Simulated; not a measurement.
# Calculated records

**NaP3 (built on the sites of a database entry of NaN3): phonons and vibrational spectra**

Symmetry: Pm-3m, No. 221, cubic system. The conventional cell has a = 3.958 Å, b = 3.958 Å, c = 3.958 Å, α = 90.00°, β = 90.00°, γ = 90.00°. Nearest to Na lie 12 P at 2.80 Å. Nearest to P lie 8 P at 2.80 Å and 4 Na at 2.80 Å. Farther neighbours are not listed.

```
method                                                  : DFT PBEsol, scalar-relativistic, plane waves, PAW
program                                                 : unnamed code
settings of one run                                     : cutoff 420 eV, 12×12×12 k-mesh, 4×4×4 q-mesh, Methfessel-Paxton occupations, smearing width 0.2 eV
cost                                                    : 5 runs, 6.3 min in all on 8 threads of Arm Neoverse V2, shared host (the runs of this entry)
notes                                                   : The structure was built from a prototype and need not be the compound’s stable phase. The program’s warnings: vibrations at or below zero. With no gap, or one that is small against the smearing, the frequencies hang on the k mesh and the smearing, most of all near Kohn anomalies. The starting cell was built on a prototype and not taken from a measurement, so the phase need not exist. These are harmonic frequencies at zero temperature: anharmonic shifts, linewidths and thermal expansion are left out.
space group after relaxation (within 0.01 Å)            : Pm-3m
volume per atom                                         : 15.5 Å³
electronic character                                    : no gap on this mesh
highest optical mode at the zone centre (no LO-TO term) : 301 cm⁻¹
lowest optical zone-centre mode                         : -146 cm⁻¹
lowest mode on the q mesh (acoustic modes at Γ apart)   : -224 cm⁻¹
highest frequency on the path or at a solved wavevector : 302 cm⁻¹
imaginary modes on the 4×4×4 q mesh                     : yes
```

Modes are clearly imaginary (beyond 10i cm⁻¹) at 10 of the 10 irreducible wavevectors, most at q = (0, 0.25, 0.25) (223.9i cm⁻¹), so this structure is not a minimum of the energy. The optical modes at Γ span -146 to 301 cm⁻¹ (negative means imaginary).

[Logs are printed without paths, hosts, clocks, repeated set-up lines and the standing remarks that a program may print on its own settings, such as how far it seeks lower states.]

[Hosts, paths, dates, database ids (printed as entryN), source tags and the programs' standing remarks are cut or masked in the printed files.]
